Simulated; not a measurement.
# Screened interactions in TiS2 (1T sheet)

Aim: U, U′ and J for the Ti t2g shell of TiS2 (1T sheet).

Program: an electronic-structure code. Level of theory: non-magnetic PBE, then constrained RPA, plane waves, PAW. Results are calculated unless marked as measured.

### Step 1. Starting point

The cell holds 3 atoms: 1 Ti and 2 S. Its edges and angles: a = 3.417 Å, b = 3.417 Å, c = 29.382 Å, α = 90.0°, β = 90.0°, γ = 120.0°. Vacuum lies along c.

The structure was relaxed with PBE. The structure was generated from a model, not taken from a measurement. The runs that relaxed it are not among those shown. The program's search for lower electronic states was switched off, so nothing shows that the state found is the lowest. The default PAW set here is soft_2. Its files were made with PBE. The Coulomb interaction is cut off across the vacuum.

### Step 2. PBE bands and orbital weights

This step: DFT, PBE, plane waves, PAW.

Contents of input.yaml:

```yaml
crystal:
  lattice:
    - [0.0, 2.41619628, 2.41619628]
    - [2.41619628, -2.41619628, 0.0]
    - [16.96351674, 16.96351674, -16.96351674]
  atoms:
    - { symbol: Ti, position: [0.0, 0.0, 0.3197713847] }
    - { symbol: S, position: [0.3333333333, 0.6666666667, 0.3680292117] }
    - { symbol: S, position: [0.6666666667, 0.3333333333, 0.2715135577] }
  periodic: [true, true, false]
kpoints:
  mp_grid: { grid: [9, 9, 1] }
  band_path:
    path:
      - [0.0, 0.0, 0.0]
      - [0.5, 0.0, 0.0]
      - [0.33333333, 0.33333333, 0.0]
      - [0.0, 0.0, 0.0]
    npoints: 10
hamiltonian:
  xc: pbe
scf:
  occupations: { method: gaussian, width: 0.08 }
  n_extra_bands: 19
  max_iter: 150
  lower_state_search: "off"
output:
  eigenvalues: true
  forces: true
  stress: true
  fatbands: true
  write_density: true
  write_potential: true
  elf: true
  volumetric_format: npy
```

The run is started by

```
> dft run input.yaml --threads 8 --pin off --max-ram 14745MiB --backend cpu --events-out ev --progress --plain --runs-dir out
```

Numbers of over 12 decimals in the logs are rounded to 6 here.

Log:

```text
scf.n_extra_bands = 19 over 12 filled bands (N_el = 24.0): the run solves 31 bands
Engine: dft, x86_64-unknown-linux-gnu
Pseudopotentials: kind: paw
Pseudopotential: Ti, paw, valence charge 12, recommended cutoff 420 eV (normal), Ti.paw
Pseudopotential: S, paw, valence charge 6, recommended cutoff 420 eV (normal), S.paw
Functional definition: PBE
  parameter kappa = 0.804
  parameter beta = 0.066725
  exchange = pbe_x(kappa = kappa, mu = beta*pi^2/3)
  correlation = pbe_c(beta = beta)
Crystal: 3 atoms, lattice volume = 297.099 Å³
Basis set: ecut = 420 eV, 5811 PW (Γ), exchange–correlation on 48×48×400 points (8 copies of the dense FFT grid, shifted against one another)
Bands: 31, of which v1, the nominal top of the filled ones, is band 12 counted from 1 (11 counted from 0)
Symmetry: 12 space group operations
Space group: P-3m1 (ITA 164), of the structure as read, at distance tolerance 6.7e-5 Å
k-points: 12 of 81
Non-local potential: Ti, projectors of the file, l = 0: 3, l = 1: 2, l = 2: 3, l = 3: 1
Non-local potential: S, projectors of the file, l = 0: 2, l = 1: 2, l = 2: 2
PAW form: soft (Blöchl's): semilocal exchange-correlation on the pseudo side does not see the compensation charge
PAW one-centre angular grid: Ti, 590 points (default); XC on 64 Gauss nodes
PAW one-centre angular grid: S, 110 points (default); XC on 64 Gauss nodes
Initial density: superposition of atomic densities (neutral atoms: chi_scale 0, normalization atom), corrected by the library's trained network
Initial wavefunctions: pseudopotential atomic-orbital guess
Functional: x = pbe(κ = 0.804, μ = 0.219515), c = pbe(β = 0.066725)
SCF iter   1: F=—  HF=-4307.690346 eV  |F-HF|=—  |Δ(HF+E_count)|=         —  Δρ=1.58e-3  dr2=1.66e-2  ethr=1.77e-3  ⟨swp⟩=10.1  Hψ=2821  notcnv=0  defer=86
preconditioner: auto → LDOS  [insulator: Δε(μ)=0.127 eV  Ē_g=12.548 eV  σ=0.080 eV  W_gap=0.71  n_scr=16 (ndim 8)  ℏωp=8.6 eV  f_vac=0.771  D(μ)=0.61/eV (n_scr^D=4)  ε∞_Penn≈1.5  β→1.0]
SCF iter   2: F=—  HF=-4307.697482 eV  |F-HF|=—  |Δ(HF+E_count)|=   7.14e-3  Δρ=3.03e-3  dr2=7.09e-2  ethr=6.93e-5  ⟨swp⟩=3.2  Hψ=690  notcnv=0  defer=168
SCF iter   3: F=—  HF=-4307.689772 eV  |F-HF|=—  |Δ(HF+E_count)|=   7.71e-3  Δρ=2.86e-4  dr2=4.11e-4  ethr=6.93e-5  ⟨swp⟩=2.0  Hψ=334  notcnv=0  defer=168
SCF iter   4: F=—  HF=-4307.689716 eV  |F-HF|=—  |Δ(HF+E_count)|=   5.59e-5  Δρ=4.11e-5  dr2=9.99e-6  ethr=1.71e-6  ⟨swp⟩=2.9  Hψ=394  notcnv=0  defer=168
SCF iter   5: F=—  HF=-4307.689562 eV  |F-HF|=—  |Δ(HF+E_count)|=   1.54e-4  Δρ=1.95e-5  dr2=1.93e-6  ethr=4.16e-8  ⟨swp⟩=3.5  Hψ=445  notcnv=0  defer=168
iter 6 met the thresholds in force, and the SCF goes on: an eigenvalue changes by 10.55 meV, over its tolerance of 10.00 meV (output.eigenvalues, Limitations)
SCF iter   6: F=-4307.689562 eV  HF=-4307.689562 eV  |F-HF|=1.84e-7  |Δ(HF+E_count)|=   1.67e-7  Δρ=3.98e-6  dr2=3.04e-8  ethr=4.17e-10  ⟨swp⟩=28.6  Hψ=4877  notcnv=0
SCF iter   7: F=-4307.689562 eV  HF=-4307.689562 eV  |F-HF|=3.10e-8  |Δ(HF+E_count)|=   1.66e-7  Δρ=1.14e-6  dr2=4.12e-9  ethr=1.27e-10  ⟨swp⟩=15.8  Hψ=2711  notcnv=0
SCF 1 converged in 7 iterations: F = -4307.689562 eV  dr2 = 4.12e-9
  greatest PAW one-centre occupation: 0.999 electrons in one spin orbital (limit 2), on the Ti atom at site 0 (counted from 0), in its partial waves of l = 0
NSCF: frozen V_eff on 31 k-points
SCF converged after 7 iterations
an eigenvalue changed by more than its tolerance at an iteration that met the thresholds in force, so the SCF went on 1 time: the last check found none over its tolerance
Free energy (F): -4307.689562 eV
Harris-Foulkes:  -4307.689562 eV  (|F-HF|=3.10e-8)
Internal energy: -4307.686894 eV  (E = F + TS)
E sigma→0 (E₀):  -4307.688228 eV
Entropy (-TS):   -0.002668 eV (-0.889 meV/atom)
Fermi energy:    -5.769171 eV
--- Per-component energies (eV) ---
  E_band       = -541.051146
  E_kinetic    = 484.593402
  E_local      = -32396.776664  (includes V_loc(G=0)·N_el)
  E_nonlocal   = 62.575461
  E_hartree    = 15892.112009
  E_xc         = -292.122859
  E_vxc        = -297.315786  (∫ρ·V_xc dr)
  E_paw        = -2246.700061  (= ΣΔE_a)
  E_vpaw       = -178.356681  (= ΣTr[D̂ρ^β])
  E_aug_tail   = 0.000134  (compensation charges beyond the density's cutoff)
  E_ewald      = 14188.631682
  E_smearing   = -0.002668  (= −TS)
  E_closure    = 0.000000  (closes the sum)
  Σ components = -4307.689562   (vs F -4307.689562, Δ=0.00e0)
--- Forces (eV/Å), atoms counted from 1 ---
  atom   1  Ti     0.00000000     0.00000000     0.00000000
  atom   2  S      0.00458096     0.00458096    -0.00458096
  atom   3  S     -0.00458096    -0.00458096     0.00458096
  max |Σ_I F_I| component: 1.82e-17 eV/Å
--- 2D stress c σ (N/m, compression-positive) ---
       -0.032415       0.016208      -0.016208
        0.016208      -0.032415      -0.016208
       -0.016208      -0.016208      -0.032415
  P = ½ c Tr σ = -0.0486 N/m
--- Band table (eV; the first three rows and the last of 12) ---
  k-point 0: bands = [... 8 lower, -8.5720, -7.1910, -5.7915, -5.7915, -5.3596, -5.3596, -4.7074, -2.1902, ... 15 higher]
  k-point 1: bands = [... 8 lower, -8.5226, -6.8863, -6.8367, -6.3543, -5.1850, -4.8265, -4.4594, -2.6453, ... 15 higher]
  k-point 2: bands = [... 8 lower, -8.4332, -8.3396, -6.9145, -6.7532, -5.3539, -4.3935, -4.1464, -2.9641, ... 15 higher]
  k-point 11: bands = [... 8 lower, -9.8104, -8.4220, -8.1831, -8.1831, -4.6926, -4.2007, -4.2007, -2.5988, ... 15 higher]
  ° read free of the cell's end (the report's vacuum.weakly_bound_levels)
```

Wall time 2.1 s (8 threads of Intel Xeon Platinum 8559C (Emerald Rapids), shared host); peak memory 0.86 GiB; 14 s of CPU time.

Reading the cycles: dr2 is the Hartree energy of the density residual (eV), the measure of convergence; HF is the Harris–Foulkes estimate of the energy, which meets the free energy F at convergence.

Numbers from this step:

```
filled bands         : 12
gap                  : 0.07014 eV
valence top at       : Γ
conduction bottom at : M
least direct gap     : 0.4319 eV
```

The gap is indirect, with the least direct gap 0.36 eV higher.

Electronic bands along the path, in eV, zero at the Fermi level:

```tsv
point	band 9	band 10	band 11	band 12	band 13	band 14	band 15	band 16
Γ	-2.80	-1.42	-0.02	-0.02	0.41	0.41	1.06	3.58
halfway	-2.90	-2.65	-1.24	-1.06	0.35	1.43	1.67	2.87
M	-2.85	-2.75	-1.94	-1.43	0.05	1.43	1.81	3.55
halfway	-2.96	-2.82	-2.37	-2.03	0.70	1.51	1.68	3.05
K	-4.04	-2.65	-2.41	-2.41	1.08	1.57	1.57	3.17
halfway	-3.23	-2.52	-2.05	-1.09	0.75	1.26	1.77	2.79
Γ	-2.80	-1.42	-0.02	-0.02	0.41	0.41	1.06	3.58
```

Of the projections kept (Ti 3d, S 3p), the largest for each band there; the rest of the weight can lie on other orbitals:

```tsv
point	band 9	band 10	band 11	band 12	band 13	band 14	band 15	band 16
Γ	Ti 3d 0.52	S 3p 0.99	S 3p 0.99	S 3p 0.99	Ti 3d 0.98	Ti 3d 0.98	Ti 3d 0.74	S 3p 0.52
M	S 3p 0.60	S 3p 0.55	S 3p 0.97	S 3p 0.97	Ti 3d 0.80	Ti 3d 1.00	Ti 3d 0.88	Ti 3d 0.54
K	S 3p 0.74	S 3p 0.97	S 3p 0.70	S 3p 0.70	Ti 3d 0.92	Ti 3d 0.79	Ti 3d 0.79	Ti 3d 0.58
Γ	Ti 3d 0.52	S 3p 0.99	S 3p 0.99	S 3p 0.99	Ti 3d 0.98	Ti 3d 0.98	Ti 3d 0.74	S 3p 0.52
```

Valence density in the ca plane at fractional y = 0.000, with atoms of Ti within 0.2 Å of it. It is the smooth field of the valence electrons, not physical close to the nuclei.

Ten steps, logarithmic in the rise over the least value, from '0' (0.00 × 1e0 e/Å³) to '9' (9.64 × 1e0 e/Å³), each cell a mean:
```
00000000000000000001126898521100000000000000
00000000000000000011223676322110000000000000
00000000000000000012333232333210000000000000
00000000000000000123333222333321000000000000
00000000000000000123333222333321000000000000
00000000000000000122333222333211000000000000
00000000000000000012223444322210000000000000
00000000000000000001125787421100000000000000
00000000000000000001126999621100000000000000
```
Columns run along c (16.0 Å, from fractional 0.02 to 0.57 of the cell), rows up along a (3.4 Å). Atoms in or near the plane, at fractional coordinates: Ti at (0.32, 0.00).

Electrostatic potential energy in the ca plane at fractional y = 0.000, with atoms of Ti within 0.2 Å of it. With pseudopotentials it is smooth inside the atoms' cores, unlike the true potential.

Ten even steps from '0' (-35 eV) to '9' (0 eV), each cell a mean:
```
99999999999999999999861000168999999999999999
99999999999999999999874101578999999999999999
99999999999999999998887656788899999999999999
99999999999999999998778888877899999999999999
99999999999999999987778888877889999999999999
99999999999999999998888777888899999999999999
99999999999999999999886424688999999999999999
99999999999999999999872000378999999999999999
99999999999999999999860000168999999999999999
```
Columns run along c (16.0 Å, from fractional 0.02 to 0.57 of the cell; values clipped at the 3rd and 97th percentile), rows up along a (3.4 Å). Atoms in or near the plane, at fractional coordinates: Ti at (0.32, 0.00).

### Step 3. Constrained RPA: Ti t2g + anion p, bands v6 to c3, 6×6×1 mesh, medium accuracy

Constrained RPA screens the interaction with every transition except those inside the target bands, which a later many-body model would treat itself.

This step: constrained RPA on PBE, plane waves, PAW.

input.yaml, the sections that differ from step 2:

```yaml
kpoints:
  mp_grid: { grid: [9, 9, 1] }
output:
  crpa:
    kmesh: [6, 6, 1]
    target_bands: [v6, c3]
    projections:
      - { species: Ti, l: d, shell: 3, orbitals: [dxz, dyz, dxy] }
      - { species: S, l: p, shell: 3 }
  local_orbitals:
    kmesh: [12, 12, 1]
    orbitals:
      - { species: Ti, l: d, shell: 3, orbitals: [dxz, dyz, dxy] }
      - { species: S, l: p, shell: 3 }
    window: { bands: [v6, c3] }
    seedname: lo
# crystal, hamiltonian, scf: as in step 2
```

Log:

```text
[...]
Crystal: 3 atoms, lattice volume = 297.099 Å³
Basis set: ecut = 420 eV, 5811 PW (Γ)
Bands: 31, of which v1, the nominal top of the filled ones, is band 12 counted from 1 (11 counted from 0)
Symmetry: 12 space group operations
[...]
k-points: 12 of 81
[...]
SCF iter   1: F=—  HF=-4307.690174 eV  |F-HF|=—  |Δ(HF+E_count)|=         —  Δρ=1.58e-3  dr2=1.67e-2  ethr=1.77e-3  ⟨swp⟩=10.0  Hψ=2819  notcnv=0  defer=87
[...]
SCF iter   6: F=-4307.689616 eV  HF=-4307.689616 eV  |F-HF|=7.14e-8  |Δ(HF+E_count)|=   2.26e-7  Δρ=4.14e-6  dr2=3.39e-8  ethr=4.17e-10  ⟨swp⟩=18.6  Hψ=3595  notcnv=0
SCF 1 converged in 6 iterations: F = -4307.689616 eV  dr2 = 3.39e-8
[...]
NSCF: frozen V_eff on 22 k-points
[...]
cRPA screening: q 1/36
cRPA screening: q 2/36
cRPA screening: q 6/36 (q-point 3)
cRPA screening: q 10/36 (q-point 4)
cRPA screening: q 12/36 (q-point 8)
cRPA screening: q 14/36 (q-point 9)
cRPA screening: q 18/36 (q-point 10)
cRPA screening: q 22/36 (q-point 11)
cRPA screening: q 26/36 (q-point 12)
cRPA screening: q 28/36 (q-point 15)
cRPA screening: q 30/36 (q-point 16)
cRPA screening: q 34/36 (q-point 17)
cRPA screening: q 36/36 (q-point 22)
SCF converged after 6 iterations
Free energy (F): -4307.689616 eV
[...]
Internal energy: -4307.686947 eV  (E = F + TS)
E sigma→0 (E₀):  -4307.688282 eV
Entropy (-TS):   -0.002669 eV (-0.890 meV/atom)
Fermi energy:    -5.768866 eV
[...]
--- Band table (eV; the first three rows and the last of 12) ---
  k-point 0: bands = [... 8 lower, -8.5717, -7.1907, -5.7912, -5.7912, -5.3593, -5.3593, -4.7071, -2.1900, ... 15 higher]
  k-point 1: bands = [... 8 lower, -8.5223, -6.8860, -6.8364, -6.3540, -5.1848, -4.8262, -4.4591, -2.6451, ... 15 higher]
  k-point 2: bands = [... 8 lower, -8.4329, -8.3392, -6.9142, -6.7529, -5.3537, -4.3932, -4.1461, -2.9639, ... 15 higher]
  k-point 11: bands = [... 8 lower, -9.8101, -8.4216, -8.1829, -8.1829, -4.6924, -4.2005, -4.2005, -2.5986, ... 15 higher]
  the weakly bound empty levels are not read free of the cell's end (no_gap_told)
--- cRPA (band scheme, projected local orbitals): target bands 7..15 (1-based), 9 Wannier function(s), 6×6×1 mesh, 30 bands' worth read of 35 solved, ecut_chi 136.0 eV, v(q+G=0) probe_charge, pair densities all_electron ---
  χ-basis size per q: N_G = 1055..1105
  window electrons = 12.0000, filled by tetrahedron_uncorrected; constrained ε̄⁻¹(q = 0, 0) head = 0.701551; min gauge Gram eig = 0.4412
  Kanamori averages over each shell's own Wannier functions (sites counted from 0, functions from 1):
  Each shell's averages of U are screened by what lies outside the whole window alone: parameters of one model of all the shells.
    Site 0, 3D, 3 of 5 d orbitals (Wannier functions 1, 2, 3; wannier90's mr 2, 3, 5):
      screened: U = 5.4304 eV, U' = 4.4878 eV, J = 0.4643 eV
      screened, to within: U = 1.6e-2 eV, U' = 1.6e-2 eV, J = 7.4e-4 eV
      bare: V = 16.1563 eV, V' = 14.9635 eV, J = 0.5848 eV
    Site 1, 3P, 3 of 3 p orbitals (Wannier functions 4, 5, 6; wannier90's mr 1, 2, 3):
      screened: U = 4.8968 eV, U' = 3.9745 eV, J = 0.3747 eV
      screened, to within: U = 9.3e-3 eV, U' = 9.3e-3 eV, J = 7.7e-4 eV
      bare: V = 11.7539 eV, V' = 10.2274 eV, J = 0.5910 eV
    Site 2, 3P, 3 of 3 p orbitals (Wannier functions 7, 8, 9; wannier90's mr 1, 2, 3):
      screened: U = 4.8968 eV, U' = 3.9745 eV, J = 0.3747 eV
      screened, to within: U = 9.3e-3 eV, U' = 9.3e-3 eV, J = 7.7e-4 eV
      bare: V = 11.7539 eV, V' = 10.2274 eV, J = 0.5910 eV
  Hermiticity witness max|P − P†| over intra, direct and exchange elements: 8.88e-15 eV (screened), 5.85e-17 eV (bare)
  Reality witness max|Im| over intra, direct and exchange elements: 7.50e-12 eV (screened), 1.83e-11 eV (bare)
```

It took 69 s on 8 threads; peak memory 2.7 GiB.

This step gave:

* U: 5.430 eV
* U prime (inter-orbital): 4.488 eV
* J: 0.4643 eV
* bare V: 16.16 eV
* bare J: 0.5848 eV
* stated bound on U: 0.01534 eV
* U over bare V: 0.3361
* electrons in the window: 12
* head of the constrained inverse dielectric matrix: 0.7016
* least eigenvalue of the projection's overlap: 0.4412
* target functions: 9
* bands in the sums: 30
* r.m.s. miss of the model bands: 3.80e-4 eV
* width of the target bands: 7.027 eV
* weight of the projected orbitals in the window: 0.9558

On the Ti t2g shell, screening brings the on-site interaction from 16.2 eV down to U = 5.43 eV.

Kanamori averages over each shell's functions. Crpa shells, by row:

```tsv
site	element	shell	orbitals	U (eV)	U' (eV)	J (eV)	bare V (eV)	bare V' (eV)	bare J (eV)	bound on U (eV)
1	Ti	3D	3	5.43	4.488	0.4643	16.16	14.96	0.5848	0.01534
2	S	3P	3	4.897	3.974	0.3747	11.75	10.23	0.591	0.009295
3	S	3P	3	4.897	3.974	0.3747	11.75	10.23	0.591	0.009295
```

Projected local orbitals of the target window. The electronic bands at the labelled points (eV, zero at the Fermi level; v1 is the highest filled band, c1 the lowest empty one):

```tsv
point	v4	v3	v2	v1	c1	c2	c3
Γ	-2.80	-1.42	-0.02	-0.02	0.41	0.41	1.06
halfway	-2.90	-2.65	-1.24	-1.06	0.35	1.43	1.67
M	-2.85	-2.75	-1.94	-1.43	0.05	1.43	1.81
halfway	-2.96	-2.82	-2.37	-2.03	0.70	1.51	1.68
K	-4.04	-2.65	-2.41	-2.41	1.08	1.57	1.57
halfway	-3.23	-2.52	-2.05	-1.09	0.75	1.26	1.77
Γ	-2.80	-1.42	-0.02	-0.02	0.41	0.41	1.06
```

The same for Kohn-Sham, solved directly:

```tsv
point	v4	v3	v2	v1	c1	c2	c3
Γ	-2.80	-1.42	-0.02	-0.02	0.41	0.41	1.06
M	-2.85	-2.75	-1.94	-1.43	0.05	1.43	1.81
K	-4.04	-2.65	-2.41	-2.41	1.08	1.57	1.57
Γ	-2.80	-1.42	-0.02	-0.02	0.41	0.41	1.06
```

The first set of electronic bands as a text plot (rows in eV):

```
    1.7 |       +++++++++++++++++++++++++++++++++++++++++++
    1.4 |   ++++++++++++++++++++++++         +++++++++     ++
    1.1 |+++  ++                     ++++++++++       +++++  ++++
    0.8 |   ++                     ++          ++++++++++++++
    0.5 |+++++++++++            +++                          ++++
    0.2 |           ++++++++  ++
   -0.1 |***                ++                                  *
   -0.4 | ****                                               ***
   -0.7 |     **                                           **
   -1.0 |   ********                                *********
   -1.3 | ****    ****                            **     **  ***
   -1.6 |*    **      **********               ***    ***       *
   -1.8 |               ***********                      **
   -2.1 |       **                ****     ****     **
   -2.4 |                          **********     *******
   -2.7 |*******************************************     ********
   -3.0 | ****    **  ******       **          *****  ***    ***
   -3.3 |     **    **               *       **     **     **
   -3.6 |       **                    **   **       **   **
   -3.9 |         ********              ***       *******
   -4.2 |     ****  **    **************************     **
   -4.5 |*****        **              **   ****            ******
   -4.8 |               **         ***
   -5.1 |                 *********
         Γ                   M           K                      Γ
```

Onsite levels, by row:

```tsv
orbital	level less Fermi level (eV)
Ti1 dxz	0.4042
Ti1 dyz	0.4042
Ti1 dxy	0.4042
S2 pz	-2.468
S2 px	-2.468
S2 py	-2.468
S3 pz	-2.468
S3 px	-2.468
S3 py	-2.468
```

Largest distinct elements between sites. Hoppings, by row:

```tsv
from	to	cell	distance (Å)	t (eV)
Ti1 dxz	S3 px	0 0 0	2.429	-0.8354
S3 py	S2 py	1 -1 0	4.859	0.6085
Ti1 dxy	Ti1 dxy	0 -1 0	3.417	-0.4071
S3 px	S2 px	0 0 0	3.455	0.3089
S3 px	S3 py	0 -1 0	3.417	-0.2595
S3 px	S3 px	0 1 0	3.417	0.2534
S3 py	S3 pz	1 0 0	3.417	0.1329
Ti1 dxz	Ti1 dxz	1 0 0	3.417	0.1145
Ti1 dxz	S2 py	1 0 0	4.193	0.098
Ti1 dyz	Ti1 dxz	0 -1 0	3.417	-0.0934
Ti1 dyz	S2 py	1 -1 0	5.409	-0.0933
S3 pz	S3 pz	0 -1 0	3.417	-0.0829
```

(Continued in part 2 of 2.)

[Paths, hosts, dates, memory and timing lines, banners, echoed tables and standing remarks are left out of the program output.]

[Logs are printed without paths, hosts, clocks, repeated set-up lines and the standing remarks that a program may print on its own settings, such as how far it seeks lower states.]

[Runs of the session that timed out or met a known fault of the program may be left out.]

[Hosts, paths, dates, database ids (printed as entryN), source tags and the programs' standing remarks are cut or masked in the printed files.]
